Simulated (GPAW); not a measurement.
## Cl-SiC-Cl chair monolayer: dipole along the normal against field, fitted and tested on a withheld row

System: Cl-SiC-Cl chair monolayer, 2 Cl, 1 C and 1 Si in the cell. Cell as run: a = 3.279, b = 3.279, c = 18.438 Å, angles 90.0, 90.0, 120.0°, 4 atoms. From the study “Screening of a field by Cl-SiC-Cl chair monolayer”.

Method: GPAW, PAW setups; layer in a repeated cell with vacuum, relaxation of atoms and in-plane cell; induced dipole against applied field (GPAW 26.7.0). Settings shared by all rows: cutoff 500 eV. The levels nearest the Fermi level on the mesh lie 2.23 eV apart, so the slab is gapped there: the smearing puts the Fermi level inside the gap, and from either face the ionisation energy is the work function plus 1.1 eV. Both are Kohn-Sham levels on the mesh, and semilocal gaps are too small, so the affinity tends to come out too large and the ionisation energy too small. The relaxation of atoms and cell ran in a fully periodic cell without the dipole layer, so the atoms of this polar layer felt a small spurious field. The layer's cell and atoms come from the relaxation; spin-orbit coupling and temperature are left out.

Results; the value marked ? is withheld:

| field (V/Å) | dipole along the normal (e·Å) |
| --- | --- |
| -0.2 | -0.0668 |
| -0.1 | -0.0380 |
| -0.05 | -0.0236 |
| 0 | -0.0092 |
| 0.05 | 0.0052 |
| 0.1 | 0.0196 |
| 0.2 | ? |
| 0.3 | 0.0773 |

Q: What dipole along the normal should the row at field = 0.2 V/Å hold? Fit a suitable law to the other rows.

**Law.** In a weak field the induced dipole is proportional to the field, so the points should lie on a straight line whose intercept is the permanent dipole. In symbols, p = c0 + c1 F, with dipole along the normal in e·Å.

**Fit.** Least squares on 7 rows: the means are 0.0142857 for F and -0.00507143 for the value; the sums about the means are Sxx = 0.153571 and Sxy = 0.0442571. So c1 = Sxy/Sxx = 0.288186 and c0 = -0.00507143 − c1 × 0.0142857 = -0.0091884.

| field (V/Å) | computed | fit | computed − fit |
| --- | --- | --- | --- |
| -0.2 | -0.0668 | -0.06683 | 0.00003 |
| -0.1 | -0.0380 | -0.03801 | 0.00001 |
| -0.05 | -0.0236 | -0.02360 | 0.00000 |
| 0 | -0.0092 | -0.00919 | -0.00001 |
| 0.05 | 0.0052 | 0.00522 | -0.00002 |
| 0.1 | 0.0196 | 0.01963 | -0.00003 |
| 0.3 | 0.0773 | 0.07727 | 0.00003 |

The slope, 0.288 e Å²/V, is the response of the cell; times 14.40 eV Å it is a polarisability volume α of 4.15 Å³. Over the cell's area of 9.312 Å², 4πα/A = 5.6 Å, which in a slab model is d (1 − 1/ε).

**Prediction.** At field = 0.2 V/Å the law predicts 0.04845 e·Å. The computed value is 0.0484 e·Å, within one unit of its last digit of the prediction. The row lies between fitted rows, so this is an interpolation. The miss is of the size of the rounding of the printed values.

Wall times in the study that this comes from, which may hold more runs than are used here (GPAW, whole script, PBE, SiCCl2, 4 atoms, k-mesh 12×12, cutoff 500 eV): 8 runs, 19 to 61 s each, on 1 thread of Intel Xeon Platinum 8581C at 2.30GHz (Emerald Rapids), shared host.

[Hosts, paths, dates, database ids (printed as entryN), source tags and the programs' standing remarks are cut or masked in the printed files.]
